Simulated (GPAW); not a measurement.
# STM contrast on 2H-NbSSe monolayer, part 2 of 2

Aim: Tersoff-Hamann images of 2H-NbSSe monolayer at several biases.

GPAW 26.7.0; GPAW, PAW setups; layer in a repeated cell with vacuum, relaxation of atoms and in-plane cell (the session's first sound run).

So far. Step 2 (Relaxation): The relaxation lowered the energy of the cell by 0.188 eV (energies extrapolated to zero smearing; the optimiser's log prints free energies). The largest force left on a free atom is 0.014 eV/Å.

## Step 3: The slab's potential (continued)

Local density of states summed over the bias window over a1 and a2. Sample bias -0.5 V, constant height 3.0 Å over the top atom.

Ten even steps from '0' (0.19 × 1e-5 arbitrary) to '9' (1.89 × 1e-5 arbitrary):
```
0012345665432100
0123567776532100
1235688886532100
2356899986532111
3468999986432112
4578999875432223
4678998764322223
5678887654322234
4566665443222234
4455544332222233
3333333222222223
2222222222222222
1111112222222211
0000112233322110
0000123344332100
0001234454432100
```
Columns: a1 from 0 to 0.938; rows upwards: a2 from 0 to 0.938.

Tip height over the top atom over a1 and a2. Sample bias 0.5 V, constant current at the mean current 3.0 Å over the top atom.

Values in Å, 16 rows by 16 columns:
```
2.66 2.73 2.83 2.91 2.99 3.05 3.08 3.10 3.10 3.08 3.05 2.99 2.91 2.83 2.73 2.66
2.75 2.83 2.91 3.00 3.06 3.10 3.12 3.13 3.12 3.10 3.06 3.00 2.91 2.83 2.75 2.71
2.84 2.91 3.00 3.06 3.10 3.14 3.16 3.16 3.14 3.10 3.06 3.00 2.91 2.84 2.79 2.79
2.90 2.99 3.06 3.10 3.15 3.18 3.19 3.18 3.15 3.10 3.06 2.99 2.90 2.85 2.83 2.85
2.97 3.05 3.10 3.14 3.18 3.19 3.19 3.18 3.14 3.10 3.05 2.97 2.90 2.87 2.87 2.90
3.02 3.08 3.12 3.16 3.19 3.19 3.19 3.16 3.12 3.08 3.02 2.95 2.90 2.88 2.90 2.95
3.05 3.10 3.13 3.16 3.18 3.18 3.16 3.13 3.10 3.05 2.99 2.93 2.90 2.90 2.93 2.99
3.06 3.10 3.12 3.14 3.15 3.14 3.12 3.10 3.06 3.01 2.96 2.92 2.90 2.92 2.96 3.01
3.05 3.08 3.10 3.10 3.10 3.10 3.08 3.05 3.01 2.97 2.93 2.90 2.90 2.93 2.97 3.01
3.02 3.05 3.06 3.06 3.06 3.05 3.02 2.99 2.96 2.93 2.90 2.89 2.90 2.93 2.96 2.99
2.97 2.99 3.00 3.00 2.99 2.97 2.95 2.93 2.92 2.90 2.89 2.89 2.90 2.92 2.93 2.95
2.90 2.91 2.91 2.91 2.90 2.90 2.90 2.90 2.90 2.90 2.90 2.90 2.90 2.90 2.90 2.90
2.84 2.83 2.83 2.84 2.85 2.87 2.88 2.90 2.92 2.93 2.93 2.92 2.90 2.88 2.87 2.85
2.75 2.73 2.75 2.79 2.83 2.87 2.90 2.93 2.96 2.97 2.96 2.93 2.90 2.87 2.83 2.79
2.66 2.66 2.71 2.79 2.85 2.90 2.95 2.99 3.01 3.01 2.99 2.95 2.90 2.85 2.79 2.71
2.63 2.66 2.75 2.84 2.90 2.97 3.02 3.05 3.06 3.05 3.02 2.97 2.90 2.84 2.75 2.66
```
Columns: a1 from 0 to 0.938; rows upwards: a2 from 0 to 0.938.

Local density of states summed over the bias window over a1 and a2. Sample bias 0.5 V, constant height 3.0 Å over the top atom.

Ten even steps from '0' (0.57 × 1e-5 arbitrary) to '9' (1.99 × 1e-5 arbitrary):
```
0012345665432100
0123567776532100
1235688886532100
2356899986532111
3468999986432112
4578999875432223
4678998764322223
5678887654322234
4566665443222234
4455544332222233
3333333222222223
2222222222222222
1111112222222211
0000112233322110
0000123344332100
0001234454432100
```
Columns: a1 from 0 to 0.938; rows upwards: a2 from 0 to 0.938.

The potential is flat to 1.3e-4 eV/Å where it is read, so the vacuum is wide enough.

## Step 4: A changed run

One more run, with changed settings.

run.py

```python
import json
import numpy as np
from ase import Atoms
from gpaw import GPAW, PW

slab = Atoms(
    ['Se', 'Nb', 'S'],
    positions=[
        [-0.00000, 1.96903, 7.00000],
        [0.00000, -0.00000, 8.72835],
        [-0.00000, 1.96903, 10.22757]],
    cell=[[3.41046, -0.0, 0.0], [-1.70523, 2.95355, 0.0], [0.0, 0.0, 17.2276]],
    pbc=[True, True, False])

slab.calc = GPAW(mode=PW(400), xc='PBE', kpts={'size': (1, 1, 1), 'gamma': True},
                 occupations={'name': 'fermi-dirac', 'width': 0.05}, nbands='160%',
                 convergence={'density': 1e-05}, maxiter=50,
                 poissonsolver={'dipolelayer': 'xy'},
                 symmetry={'tolerance': 1e-3}, txt='slab.txt')
result = {}
energy = slab.get_potential_energy()
fermi = slab.calc.get_fermi_level()
v = slab.calc.get_electrostatic_potential().mean((0, 1)) - fermi
n = slab.calc.get_pseudo_density().mean((0, 1))
L = slab.cell[2, 2]
z = np.arange(len(v)) * L / len(v)
low, high = slab.positions[:, 2].min(), slab.positions[:, 2].max()
below, above = np.interp([low - 4.8, high + 4.8], z, v)
slopes = [np.interp(x, z, np.gradient(v, z)) for x in (low - 4.8, high + 4.8)]
eps = np.array([[slab.calc.get_eigenvalues(k, s) for k in range(len(slab.calc.get_ibz_k_points()))]
                for s in range(slab.calc.get_number_of_spins())]) - fermi
top, bottom = eps[eps < 0].max(), eps[eps > 0].min()
dipole = slab.get_dipole_moment()[2]
print(f'energy {energy:.4f} eV, Fermi level {fermi:.4f} eV, dipole {dipole:.5f} e A')
print(f'potential 4.8 A off the faces, from the Fermi level: lower {below:.4f} eV, upper {above:.4f} eV')
print(f'slope of the potential there: lower {slopes[0]:.5f}, upper {slopes[1]:.5f} eV/A')
print(f'nearest levels on the mesh: {top:.4f} and {bottom:.4f} eV')
print('magnetic moment', round(slab.get_magnetic_moment(), 3))
result.update(energy=energy, fermi=fermi, dipole=dipole, below=below, above=above, slopes=slopes, edges=[top, bottom],
              z=z.tolist(), v=v.tolist(), n=n.tolist(), positions=slab.positions.tolist(),
              forces=slab.get_forces(apply_constraint=False).tolist(), moments=slab.get_magnetic_moments().tolist())
json.dump(result, open('result.json', 'w'))
```

On the command line:

```
$ OMP_NUM_THREADS=1 OPENBLAS_NUM_THREADS=1 python run.py
```

Wall time 4.4 s (1 thread of INTEL XEON PLATINUM 8581C at 2.10GHz (Emerald Rapids), shared host); peak memory 0.15 GiB.

The run finished. A setting was moved off its sound value on purpose, so it serves as a test and not as the result.

The fault put into the input: one k-point (kpts = [1, 1]).

The two runs compared:

```
                     quantity    this run  sound run  difference
dipole along the normal (e·Å)  -0.0071764  -0.012594     0.00542
     upper work function (eV)      5.3453     5.8603      -0.515
     lower work function (eV)      5.2157     5.6333      -0.418
```

One result that differs is the upper work function, 5.35 eV against 5.86 eV.

## Step 5: Outcome

```json
{
  "work function, upper and lower face": "5.860 and 5.633 eV",
  "dipole along the normal": "-0.0126 e Å",
  "corrugation at -0.5 V": "0.866 Å",
  "corrugation at 0.5 V": "0.563 Å"
}
```

The corrugation at constant current is largest at -0.5 V, where the tip height varies by 0.87 Å over the cell. Negative sample bias images filled states, positive bias empty ones. The two faces differ by 0.23 eV, the step that the slab's dipole makes (e p/(ε0 A) gives 0.23 eV), so the dipole layer is needed. The images are of Tersoff-Hamann type: an s-wave tip, no tip-sample forces, heights closer than in a microscope. The relaxation of atoms and cell ran in a fully periodic cell without the dipole layer, so the atoms of this polar layer felt a small spurious field. The cell holds an odd number of electrons, so without spin polarisation it must come out metallic and without a moment, whatever its true state. The layer's cell and atoms come from the relaxation; spin-orbit coupling and temperature are left out.

[Logs are printed without paths, hosts, clocks, repeated set-up lines and the standing remarks that a program may print on its own settings, such as how far it seeks lower states.]

[Hosts, paths, dates, database ids (printed as entryN), source tags and the programs' standing remarks are cut or masked in the printed files.]
